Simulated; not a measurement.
```xyz
3
Lattice="4.582 0.000 0.000 -2.291 3.968 0.000 0.000 0.000 4.850" Properties=species:S:1:pos:R:3 pbc="T T T" subject="λ, α²F and ρ(T) of BaAlAu in the AlB2 type" method="DFT PBE, scalar-relativistic, plane waves, PAW; PAW set soft_1" program="unnamed code" settings_of_one_run="cutoff 420 eV, 4×4×4 k-mesh, Methfessel-Paxton occupations, smearing width 0.2 eV, 8×8×8 scattering mesh, electron occupations off, 2×2×2 q-mesh, PAW set soft 1" cost="7 runs, 92 s in all on 4 threads of AMD EPYC 9B45 (Zen 5), shared host (the runs of this entry)" notes="The structure was built from a prototype and need not be the compound’s stable phase. The program’s warnings: eigensolver not converged and phonon interpolation lacks quadrupole term. The resistivity is not converged: the component that moves most changes by 93 % between the two finest meshes at 300 K. No spin–orbit coupling, which matters for Au. The structure is a hand-built model. A finer rung stopped at an imaginary mode of its scattering step, so the stability of the lattice, and with it these numbers, is not settled. At 800 K the mean free path from ρℓ/ρ falls to about 0.87 nm in the direction where it is shortest, a few atomic spacings, where real metals begin to saturate below the Boltzmann values. In the run quoted no mode is imaginary at the wavevectors of the 2×2×2 mesh; another run of the session found or stopped at an imaginary mode. Only scattering by harmonic phonons counts; impurities, grain boundaries and thermal expansion are left out. The structure was built by hand as an ordered model, and its stability against other phases was not tested." run="PBE, q 2×2×2, k 4×4×4, scattering 8×8×8" coupling_constant_lambda="0.618" log_mean_phonon_energy_omega_log="8.79 meV" states_at_the_fermi_level="1.25 states/eV/spin/cell" resistivity_at_300_k="35.2, 35.2, 58.9 μΩ cm (xx, yy, zz)" drude_plasma_energy="4.74, 4.74, 3.68 eV (xx, yy, zz)" resistivity_times_mean_free_path="15.2, 15.2, 14.4 × 10⁻¹⁶ Ω m² (xx, yy, zz)" hall_coefficient_at_300_k="14, 14, 58 (field along x, y, z) × 10⁻¹¹ m³/C" change_between_its_two_finest_scattering_meshes="λ 9 %, resistivity at 300 K 93 %" time_of_that_run="24 s"
Ba    0.000    0.000    0.000
Al    0.000    2.646    2.425
Au    2.291    1.323    2.425
```

[Logs are printed without paths, hosts, clocks, repeated set-up lines and the standing remarks that a program may print on its own settings, such as how far it seeks lower states.]

[Hosts, paths, dates, database ids (printed as entryN), source tags and the programs' standing remarks are cut or masked in the printed files.]
